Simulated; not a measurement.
# SbI3 bilayer (AB) in a perpendicular field, part 2 of 3

Aim: how the SbI3 bilayer (AB) screens a field along its normal, and what the field does to its bands. A positive field points along +c.

Plane-wave DFT, PBEsol-D3(BJ), built-in PAW.

So far. Step 2 (Relaxation): The lattice constant a goes from 6.907 to 7.218 Å.

## 3. Single point, field 0, start network

A sawtooth potential applies the field, turning back in the middle of the vacuum. With the dipole correction the typed value is the field outside the slab. The induced dipole is small, so the SCF threshold is tight.

The cell differs from the one that the last finished run ended in (c 50.199 → 28.130 Å).

Input file input.yaml:

```yaml
crystal:
  lattice:
    - [7.2182282821, 0.0, 0.0]
    - [-3.6091141411, 6.2511690626, 0.0]
    - [0.0, 0.0, 28.1298424488]
  atoms:
    - { symbol: I, position: [0.6682964864, -0.0012973855, 0.3199449132] }
    - { symbol: I, position: [0.0012973855, 0.6695938719, 0.3199449132] }
    - { symbol: I, position: [0.3304061281, 0.3317035136, 0.3199449132] }
    - { symbol: Sb, position: [0.3333333333, 0.6666666667, 0.3829065406] }
    - { symbol: Sb, position: [0.6666666667, 0.3333333333, 0.3830081022] }
    - { symbol: I, position: [0.3296065903, 0.0015104232, 0.445731617] }
    - { symbol: I, position: [-0.0015104232, 0.3280961671, 0.445731617] }
    - { symbol: I, position: [0.6719038329, 0.6703934097, 0.445731617] }
    - { symbol: I, position: [0.3370600764, 0.3318229102, 0.554268383] }
    - { symbol: I, position: [0.6681770898, 1.0052371662, 0.554268383] }
    - { symbol: I, position: [-0.0052371662, 0.6629399236, 0.554268383] }
    - { symbol: Sb, position: [0.0, 0.0, 0.6169918978] }
    - { symbol: Sb, position: [0.3333333333, 0.6666666667, 0.6170934594] }
    - { symbol: I, position: [-0.0016298198, 0.3346307188, 0.6800550868] }
    - { symbol: I, position: [0.6653692812, 0.6637394614, 0.6800550868] }
    - { symbol: I, position: [0.3362605386, 1.0016298198, 0.6800550868] }
kpoints:
  mp_grid: { grid: [12, 12, 1] }
  band_path:
    path: [[0, 0, 0], [0.5, 0, 0], [0.33333333, 0.33333333, 0], [0, 0, 0]]
    npoints: 16
hamiltonian:
  xc: pbesol
  dispersion: d3bj
scf:
  occupations: { method: fermi_dirac, width: 0.05 }
  convergence: { dr2_threshold: 1.0e-10 }
efield:
  axis: 3
  dipole_correction: true
  ramp_position: 0.97
  ramp_width: 0.06
  amplitude: 0
output:
  dos: { projected: true, e_range: [-6, 5] }
  bader: true
  write_potential: true
  write_density: true
  volumetric_format: npy
  elf: true
```

Launch:

```bash
$ dft run input.yaml --threads 4 --pin off --max-ram 12288MiB --backend cpu --events-out ev --progress --plain --runs-dir out
```

Numbers of over 12 decimals in the logs are rounded to 6 here.

What it wrote:

```text
[...]
Crystal: 16 atoms, lattice volume = 1269.285 Å³
Basis set: ecut = 420 eV, 24755 PW (Γ)
Bands: 159, of which v1, the nominal top of the filled ones, is band 132 counted from 1 (131 counted from 0)
Symmetry: 3 space group operations
k-points: 26 of 144 (time reversal used)
[...]
SCF iter   1: F=—  HF=-114829.177279 eV  |F-HF|=—  |Δ(HF+E_count)|=         —  Δρ=1.49e-3  dr2=3.53e-2  ethr=1.77e-3  p=-0.000 e·Å  D=-1.58e-11 V/Å  ΔV_dip=0.00 eV  dr2_dipole=4.13e-9  V_vac-E_F(+/−)=4.92/4.92 eV  ⟨swp⟩=12.8  Hψ=21592  notcnv=0  defer=127
efield: sawtooth ramp at fractional position 0.9700 (set: `efield.ramp_position`, or a place that a band, a saddle search or an elastic batch's reference lends), width 0.0600; the density the first Hamiltonian is built on has a dipole p = -0.000 e·Å; the dipole correction subtracts the counter field D = -1.58e-11 V/Å, which shifts the + side's vacuum level by +0.00 eV against the − side's; the planar-averaged density in the ramp window peaks in size at 1.2e-5 e/Å³
[...]
SCF iter   2: F=—  HF=-114829.176913 eV  |F-HF|=—  |Δ(HF+E_count)|=   3.67e-4  Δρ=9.26e-4  dr2=1.77e-2  ethr=1.34e-5  p=0.000 e·Å  D=8.10e-6 V/Å  ΔV_dip=-0.00 eV  dr2_dipole=3.42e-8  V_vac-E_F(+/−)=4.84/4.84 eV  ⟨swp⟩=2.5  Hψ=7639  notcnv=0  defer=377
[...]
SCF iter  14: F=-114829.176995 eV  HF=-114829.176995 eV  |F-HF|=2.62e-10  |Δ(HF+E_count)|=  1.46e-10  Δρ=1.71e-8  dr2=3.07e-11  ethr=1.00e-12  p=-0.000 e·Å  D=-9.85e-11 V/Å  ΔV_dip=0.00 eV  dr2_dipole=2.80e-14  V_vac-E_F(+/−)=4.81/4.81 eV  ⟨swp⟩=14.3  Hψ=19023  notcnv=0
SCF 1 converged in 14 iterations: F = -114829.176995 eV  dr2 = 3.07e-11
[...]
NSCF: frozen V_eff on 49 k-points
efield: sawtooth ramp at fractional position 0.9700 (kept from the solve that this one continues, or follows in the run), width 0.0600; the density the first Hamiltonian is built on has a dipole p = -0.000 e·Å; the dipole correction subtracts the counter field D = -9.85e-11 V/Å, which shifts the + side's vacuum level by +0.00 eV against the − side's; the planar-averaged density in the ramp window peaks in size at 1.3e-5 e/Å³
WARN: The output density's exchange-correlation potential varies sharply where the density is thin. Do not read a vacuum level from v_tot or v_xc, or from such a field of the output density. On a cell that repeats whose density bears no net charge and no dipole along the vacuum's axis use v_es (v_loc + v_h of the components); under efield.dipole_correction with no amplitude use v_es + v_field, which holds any externa [...]
SCF converged after 14 iterations
Free energy (F): -114829.176995 eV
[...]
Internal energy: -114829.176995 eV  (E = F + TS)
E sigma→0 (E₀):  -114829.176995 eV
Fermi energy:    0.880384 eV
Dipole field:    D = -0.000000 V/Å  (p = -0.000001 e·Å, saw-weighted, corrected)
Work function:   Φ+ = 4.8126 eV   Φ− = 4.8126 eV
Levels:          The Fermi level and band energies are counted from a zero that moves with the ramp; work functions are not
[...]
--- Band table (eV; the first three rows and the last of 26) ---
  k-point 0: bands = [... 128 lower, -0.7355, -0.5798, -0.5026, -0.1832, 1.8431, 1.8894, 2.1018, 2.1018, ... 23 higher]
  k-point 1: bands = [... 128 lower, -0.6883, -0.4729, -0.4266, -0.1666, 1.9241, 1.9472, 2.0595, 2.0731, ... 23 higher]
  k-point 2: bands = [... 128 lower, -0.6165, -0.4251, -0.2602, -0.1703, 1.9992, 2.0238, 2.0714, 2.1429, ... 23 higher]
  k-point 25: bands = [... 128 lower, -0.7034, -0.6174, -0.6174, -0.4939, 2.0817, 2.1598, 2.1598, 2.3930, ... 23 higher]
--- Bader charges: 16 sites ---
  site symbol  charge [e]  shift [e]
     0      I     -0.3238     0.0000
     1      I     -0.3238     0.0000
     2      I     -0.3238     0.0000
     3     Sb      0.9613     0.0000
     4     Sb      0.9590     0.0000
     5      I     -0.3163     0.0000
     6      I     -0.3163     0.0000
     7      I     -0.3163     0.0000
     8      I     -0.3163     0.0000
     9      I     -0.3163     0.0000
    10      I     -0.3163     0.0000
    11     Sb      0.9590     0.0000
    12     Sb      0.9612     0.0000
    13      I     -0.3238     0.0000
    14      I     -0.3238     0.0000
    15      I     -0.3238     0.0000
  estimated error of the sums over rays = 4.2e-4 e
```

Run time: 9.4 min. Hardware: 4 threads of Arm Neoverse V2, shared host; peak memory 8.9 GiB.

This step gave:

* gap on the k-mesh: 2.010 eV
* dipole along the normal: -6.27e-7 e·Å
* gap along the path: 2.006 eV
* smallest direct gap along the path: 2.026 eV
* ionisation energy, upper face: 5.855 eV
* electron affinity, upper face: 3.850 eV
* gap, the smaller of path and mesh: 2.006 eV

Running mean over a fixed 2.8 Å (it still follows the layers) of the planar mean; the ramp of the sawtooth is left out. Electron's electrostatic potential energy less the Fermi level against z:

| z (Å) | electron's electrostatic potential energy less the Fermi level (eV) |
| --- | --- |
| 4 | 4.81 |
| 5 | 4.81 |
| 6 | 4.76 |
| 7 | 3.85 |
| 8 | 1.54 |
| 9 | -0.865 |
| 10 | -2.05 |
| 11 | -2.19 |
| 12 | -1.90 |
| 13 | -0.0477 |
| 14 | 0.725 |
| 15 | 0.183 |
| 16 | -1.73 |
| 17 | -2.15 |
| 18 | -2.06 |
| 19 | -1.14 |
| 20 | 1.20 |
| 21 | 3.56 |
| 22 | 4.73 |
| 23 | 4.81 |
| 24 | 4.81 |
| 25 | 4.81 |

The density of states has structure finer than the step of the table below, so its rows give means over 0.25 eV, whole bins alone (the curve runs from -6 to 2.96 eV). Peaks (eV: height): -2.880: 46.0, -2.500: 39.9, -2.420: 37.9, -2.310: 36.8, -2.200: 36.9, -1.780: 32.6, -1.590: 35.4.

Table of density of states by energy, zero at the Fermi level of the run, which the smearing sets inside the gap; means over each step:

| energy (eV) | density of states (states/eV a cell) |
| --- | --- |
| -5.75 | 0 |
| -5.50 | 3.42 |
| -5.25 | 12.1 |
| -5.00 | 16.6 |
| -4.75 | 11.7 |
| -4.50 | 11.3 |
| -4.25 | 13.1 |
| -4.00 | 14.7 |
| -3.75 | 10.4 |
| -3.50 | 11.7 |
| -3.25 | 13.3 |
| -3.00 | 16.0 |
| -2.75 | 17.4 |
| -2.50 | 24.4 |
| -2.25 | 25.7 |
| -2.00 | 25.1 |
| -1.75 | 23.7 |
| -1.50 | 14.3 |
| -1.25 | 16.5 |
| -1.00 | 3.85 |
| -0.75 | 0 |
| -0.50 | 0 |
| -0.25 | 0 |
| 0.00 | 0 |
| 0.25 | 0 |
| 0.50 | 0 |
| 0.75 | 0 |
| 1.00 | 4.30 |
| 1.25 | 20.7 |
| 1.50 | 17.2 |
| 1.75 | 21.0 |
| 2.00 | 13.2 |
| 2.25 | 14.9 |
| 2.50 | 1.28 |
| 2.75 | 0 |

Projected DOS per atom over height of the atomic layer and energy from the Fermi level. Layers: I3 Sb2 I3 I3 Sb2 I3 from below.

Ten even steps from '0' (0.00 states/eV) to '9' (2.61 states/eV), each cell a mean:
```
000000
031130
282282
292292
181181
000000
000000
000000
000000
000000
314413
607706
907709
706607
504405
304403
222222
343343
232232
253352
121121
000000
```
Columns: height of the atomic layer (Å) from 9 to 19.1 (not evenly spaced); rows upwards: energy from the Fermi level (eV) from -5.96 to 2.95.

Electronic bands along the path, in eV, zero at the Fermi level of the run, which the smearing sets inside the gap:

| point | band 129 | band 130 | band 131 | band 132 | band 133 | band 134 | band 135 | band 136 |
| --- | --- | --- | --- | --- | --- | --- | --- | --- |
| Γ | -1.62 | -1.46 | -1.38 | -1.06 | 0.96 | 1.01 | 1.22 | 1.22 |
| halfway | -1.42 | -1.29 | -1.10 | -1.07 | 1.11 | 1.20 | 1.24 | 1.43 |
| M | -1.64 | -1.35 | -1.15 | -1.14 | 1.13 | 1.23 | 1.30 | 1.60 |
| halfway | -1.61 | -1.46 | -1.32 | -1.25 | 1.20 | 1.28 | 1.36 | 1.48 |
| K | -1.58 | -1.50 | -1.50 | -1.37 | 1.20 | 1.28 | 1.28 | 1.51 |
| halfway | -1.40 | -1.29 | -1.21 | -1.10 | 1.06 | 1.27 | 1.31 | 1.40 |
| Γ | -1.62 | -1.46 | -1.38 | -1.06 | 0.96 | 1.01 | 1.22 | 1.22 |

ELF in the ca plane at fractional y = 0.663, with atoms of I and Sb within 0.2 Å of it. It is the smooth field of the valence electrons, not physical close to the nuclei.

Ten even steps from '0' (0.00) to '9' (0.80), each cell a mean:
```
00000000000012589863257851000000038873347862
00000000000001479986678841013332016886678851
00000000000001257888888511268887312688888620
00000000000000024678875212688888831267876211
00000000000000000123321014887567872012321003
00000000000000000000000015874336884000000014
00000000000000000000000015874336894000000014
00000000000000000000000014776557983000000013
00000000000000000000001223577788961000001123
00000000000000000000113444567788720000012444
00000000000000000000124433444444200000124433
00000000000000000000134200243110000000134300
00000000000000000000134100144100000000134200
00000000000000000011234200243100000001134310
00000000000000012455444433442100000244444443
00000000000000247898876544421100002688876544
00000000000001479987778632110000015988778642
00000000000012589975467741000000027975467751
00000000000013589853347851000000038863436862
```
Columns run along c (16.0 Å, from fractional 0.07 to 0.64 of the cell), rows up along a (7.2 Å). Atoms in or near the plane, at fractional coordinates: I at (0.32, 0.00), Sb at (0.38, 0.33), I at (0.45, 0.67), I at (0.55, 0.99), Sb at (0.62, 0.33).

Electrostatic potential energy in the ca plane at fractional y = 0.663, with atoms of I and Sb within 0.2 Å of it. With pseudopotentials it is smooth inside the atoms' cores, unlike the true potential.

Values in eV, 10 rows by 16 columns, each cell a mean:
```
 -9 -11   4   5   5   4 -11  -7  -5   5   5   5   6   6   6   6
 -5   0   4   0  -4   3   0  -6   3   4  -2  -1   5   6   6   6
  5   5   4 -11 -10  -3   5   4   5   0 -12 -12   3   6   6   6
  5   5   3 -11  -3  -5   5   5   4  -2  -6 -10   3   6   6   6
  5   3  -1  -6 -11   2   5   4   1  -1 -11  -7   5   6   6   6
  4  -6 -21  -6   3   5   5   2 -15 -18   0   4   6   6   6   6
  4 -14 -26 -14   4   5   5   1 -24 -26  -3   5   6   6   6   6
  3  -8 -23  -7   4   5   5   1 -16 -20   0   5   6   6   6   6
-10  -5  -2   2   5   5  -2 -10  -2  -1   4   5   6   6   6   6
 -4 -11   3   5   5   4 -11  -4  -6   4   5   5   6   6   6   6
```
Columns run along c (16.0 Å, from fractional 0.30 to 0.87 of the cell; values clipped at the 3rd and 97th percentile), rows up along a (7.2 Å). Atoms in or near the plane, at fractional coordinates: I at (0.32, 0.00), Sb at (0.38, 0.33), I at (0.45, 0.67), I at (0.55, 0.99), Sb at (0.62, 0.33), I at (0.68, 0.67).

Valence density in the ca plane at fractional y = 0.663, with atoms of I and Sb within 0.2 Å of it. It is the smooth field of the valence electrons, not physical close to the nuclei.

Ten steps, logarithmic in the rise over the least value, from '0' (0 e/Å³) to '9' (17 e/Å³), each cell a mean:
```
69963210000000001369973210000000000000000000
46643100000000001246643110000000000000000000
23321100011111000123322100011111000000000000
11111000123332100011111000123332100000000000
00000001235764210000000000135664210000000000
00000001247996310000000001237996310000000000
00000001248996310000000001237997310000000000
00000001235764210000000001235775310000000000
00000011223332100000000011123433210000000000
00001222222221000000001122222221100000000000
00012355321100000000012355321110000000000000
00013688531000000000013688631000000000000000
00014799631000000000013799731000000000000000
00113688521000000000013588631000000000000000
01112344321000000001112344321000000000000000
12222222110000000112222222110000000000000000
34432111000000001233432111000000000000000000
57753210000000001357753210000000000000000000
79973210000000001369984210000000000000000000
```
Columns run along c (16.0 Å, from fractional 0.30 to 0.87 of the cell), rows up along a (7.2 Å). Atoms in or near the plane, at fractional coordinates: I at (0.32, 0.00), Sb at (0.38, 0.33), I at (0.45, 0.67), I at (0.55, 0.99), Sb at (0.62, 0.33), I at (0.68, 0.67).

The gap is 2.01 eV, with the valence edge 5.86 eV and the conduction edge 3.85 eV under the upper vacuum level. Spin-orbit coupling, left out in this run, matters for the bands of elements this heavy.

## 4. Single point, field 0.05 V/Å

Changes to input.yaml since step 3:

```diff
@@ -38,6 +38,4 @@
   ramp_width: 0.06
-  amplitude: 0
+  amplitude: 0.05
 output:
-  dos: { projected: true, e_range: [-6, 5] }
-  bader: true
   write_potential: true
@@ -45,2 +43 @@
   volumetric_format: npy
-  elf: true
```

What it wrote:

```text
[...]
Crystal: 16 atoms, lattice volume = 1269.285 Å³
Basis set: ecut = 420 eV, 24755 PW (Γ)
Bands: 159, of which v1, the nominal top of the filled ones, is band 132 counted from 1 (131 counted from 0)
Symmetry: 3 space group operations
k-points: 26 of 144 (time reversal used)
[...]
k-point 0: bands = [... 128 lower, -0.7231, -0.5816, -0.5002, -0.1828, 1.8350, 1.8974, 2.0847, 2.0847, ... 23 higher]
  k-point 1: bands = [... 128 lower, -0.6866, -0.4731, -0.4255, -0.1658, 1.9126, 1.9579, 2.0567, 2.0696, ... 23 higher]
  k-point 2: bands = [... 128 lower, -0.6179, -0.4236, -0.2624, -0.1676, 1.9925, 2.0253, 2.0729, 2.1428, ... 23 higher]
  k-point 25: bands = [... 128 lower, -0.7011, -0.6313, -0.6028, -0.4931, 2.0802, 2.1477, 2.1697, 2.3941, ... 23 higher]
[key lines of the parts left out:]
SCF converged after 15 iterations
Free energy (F): -114829.180579 eV
Fermi energy:    0.880001 eV
Dipole field:    D = 0.020441 V/Å  (p = 0.143380 e·Å, saw-weighted, corrected)
```

The job ended after 9 min (4 threads; peak memory 7.4 GiB; 36 min of CPU time).

The dipole is 0.143 e·Å, and the gap 1.996 eV.

## 5. Single point, field -0.05 V/Å

Changes to input.yaml since step 4:

```diff
@@ -38,3 +38,3 @@
   ramp_width: 0.06
-  amplitude: 0.05
+  amplitude: -0.05
 output:
```

What it wrote:

```text
[...]
Crystal: 16 atoms, lattice volume = 1269.285 Å³
Basis set: ecut = 420 eV, 24755 PW (Γ)
Bands: 159, of which v1, the nominal top of the filled ones, is band 132 counted from 1 (131 counted from 0)
Symmetry: 3 space group operations
k-points: 26 of 144 (time reversal used)
[...]
k-point 0: bands = [... 128 lower, -0.7231, -0.5816, -0.5002, -0.1828, 1.8350, 1.8974, 2.0847, 2.0847, ... 23 higher]
  k-point 1: bands = [... 128 lower, -0.6866, -0.4731, -0.4255, -0.1658, 1.9126, 1.9579, 2.0567, 2.0696, ... 23 higher]
  k-point 2: bands = [... 128 lower, -0.6178, -0.4236, -0.2623, -0.1676, 1.9925, 2.0253, 2.0729, 2.1428, ... 23 higher]
  k-point 25: bands = [... 128 lower, -0.7011, -0.6313, -0.6028, -0.4931, 2.0802, 2.1477, 2.1697, 2.3941, ... 23 higher]
[key lines of the parts left out:]
SCF converged after 15 iterations
Free energy (F): -114829.180579 eV
Fermi energy:    0.880002 eV
Dipole field:    D = -0.020441 V/Å  (p = -0.143381 e·Å, saw-weighted, corrected)
```

It took 9.2 min on 4 threads; peak memory 7.4 GiB; 37 min of CPU time.

The dipole is -0.143 e·Å, and the gap 1.996 eV.

## 6. Atoms held, field 0.1 V/Å

Changes to input.yaml since step 5:

```diff
@@ -36,5 +36,5 @@
   dipole_correction: true
-  ramp_position: 0.97
-  ramp_width: 0.06
-  amplitude: -0.05
+  ramp_position: 0.9677
+  ramp_width: 0.0647
+  amplitude: 0.1
 output:
```

What it wrote:

```text
[...]
Crystal: 16 atoms, lattice volume = 1269.285 Å³
Basis set: ecut = 420 eV, 24755 PW (Γ)
Bands: 159, of which v1, the nominal top of the filled ones, is band 132 counted from 1 (131 counted from 0)
Symmetry: 3 space group operations
k-points: 26 of 144 (time reversal used)
[...]
k-point 0: bands = [... 128 lower, -0.7014, -0.5864, -0.4938, -0.1816, 1.8180, 1.9137, 2.0660, 2.0660, ... 23 higher]
  k-point 1: bands = [... 128 lower, -0.6810, -0.4737, -0.4223, -0.1637, 1.8935, 1.9737, 2.0493, 2.0606, ... 23 higher]
  k-point 2: bands = [... 128 lower, -0.6218, -0.4197, -0.2680, -0.1603, 1.9781, 2.0243, 2.0770, 2.1425, ... 23 higher]
  k-point 25: bands = [... 128 lower, -0.6946, -0.6445, -0.5877, -0.4910, 2.0757, 2.1336, 2.1769, 2.3976, ... 23 higher]
[key lines of the parts left out:]
SCF converged after 16 iterations
Free energy (F): -114829.191333 eV
Fermi energy:    0.878861 eV
Dipole field:    D = 0.040882 V/Å  (p = 0.286768 e·Å, saw-weighted, corrected)
```

Wall time 9.4 min (4 threads); peak memory 7.4 GiB; 38 min of CPU time.

The dipole is 0.287 e·Å, and the gap 1.975 eV.

## 7. Atoms held, field 0.2 V/Å

Changes to input.yaml since step 6:

```diff
@@ -38,3 +38,3 @@
   ramp_width: 0.0647
-  amplitude: 0.1
+  amplitude: 0.2
 output:
```

What it wrote:

```text
[...]
Crystal: 16 atoms, lattice volume = 1269.285 Å³
Basis set: ecut = 420 eV, 24755 PW (Γ)
Bands: 159, of which v1, the nominal top of the filled ones, is band 132 counted from 1 (131 counted from 0)
Symmetry: 3 space group operations
k-points: 26 of 144 (time reversal used)
[...]
k-point 0: bands = [... 128 lower, -0.6531, -0.6003, -0.4730, -0.1769, 1.7777, 1.9515, 2.0273, 2.0273, ... 23 higher]
  k-point 1: bands = [... 128 lower, -0.6541, -0.4757, -0.4097, -0.1551, 1.8521, 1.9906, 2.0258, 2.0478, ... 23 higher]
  k-point 2: bands = [... 128 lower, -0.6337, -0.4068, -0.2833, -0.1372, 1.9418, 2.0068, 2.0820, 2.1474, ... 23 higher]
  k-point 25: bands = [... 128 lower, -0.6728, -0.6684, -0.5560, -0.4822, 2.0591, 2.1013, 2.1819, 2.4104, ... 23 higher]
[key lines of the parts left out:]
SCF converged after 15 iterations
Free energy (F): -114829.234352 eV
Fermi energy:    0.875493 eV
Dipole field:    D = 0.081775 V/Å  (p = 0.573611 e·Å, saw-weighted, corrected)
```

Run time: 9.4 min. Hardware: 4 threads; peak memory 7.4 GiB.

The dipole is 0.574 e·Å, and the gap 1.912 eV.

## 8. Single point, field 0.3 V/Å

Changes to input.yaml since step 7:

```diff
@@ -36,6 +36,8 @@
   dipole_correction: true
-  ramp_position: 0.9677
-  ramp_width: 0.0647
-  amplitude: 0.2
+  ramp_position: 0.9651
+  ramp_width: 0.0698
+  amplitude: 0.3
 output:
+  dos: { projected: true, e_range: [-6, 5] }
+  bader: true
   write_potential: true
@@ -43 +45,2 @@
   volumetric_format: npy
+  elf: true
```

What it wrote:

```text
[...]
Crystal: 16 atoms, lattice volume = 1269.285 Å³
Basis set: ecut = 420 eV, 24755 PW (Γ)
Bands: 159, of which v1, the nominal top of the filled ones, is band 132 counted from 1 (131 counted from 0)
Symmetry: 3 space group operations
k-points: 26 of 144 (time reversal used)
[...]
1      I     -0.3434     0.0000
     2      I     -0.3434     0.0000
     3     Sb      0.9597     0.0000
     4     Sb      0.9568     0.0000
     5      I     -0.3060     0.0000
     6      I     -0.3060     0.0000
     7      I     -0.3060     0.0000
[...]
12     Sb      0.9618     0.0000
    13      I     -0.3040     0.0000
    14      I     -0.3040     0.0000
    15      I     -0.3040     0.0000
  estimated error of the sums over rays = 4.5e-4 e
[key lines of the parts left out:]
SCF converged after 15 iterations
Free energy (F): -114829.306063 eV
Fermi energy:    0.871711 eV
Dipole field:    D = 0.122691 V/Å  (p = 0.860621 e·Å, saw-weighted, corrected)
```

Run time: 10 min. Hardware: 4 threads; peak memory 8.9 GiB.

The dipole is 0.861 e·Å, and the gap 1.835 eV.

(Continued in part 3 of 3.)

[Logs are printed without paths, hosts, clocks, repeated set-up lines and the standing remarks that a program may print on its own settings, such as how far it seeks lower states.]

[Hosts, paths, dates, database ids (printed as entryN), source tags and the programs' standing remarks are cut or masked in the printed files.]

[Maps of the electrostatic potential energy from the program leave out the sawtooth potential of an applied field or a dipole correction, so their vacuum need not be flat; planar profiles and work functions include it.]

[The density of states shown here was stored with 400 of the rows of the run's finer table, so its peaks can read low, often by over a quarter, or be missed, and its means over a window can be off by a tenth or more.]
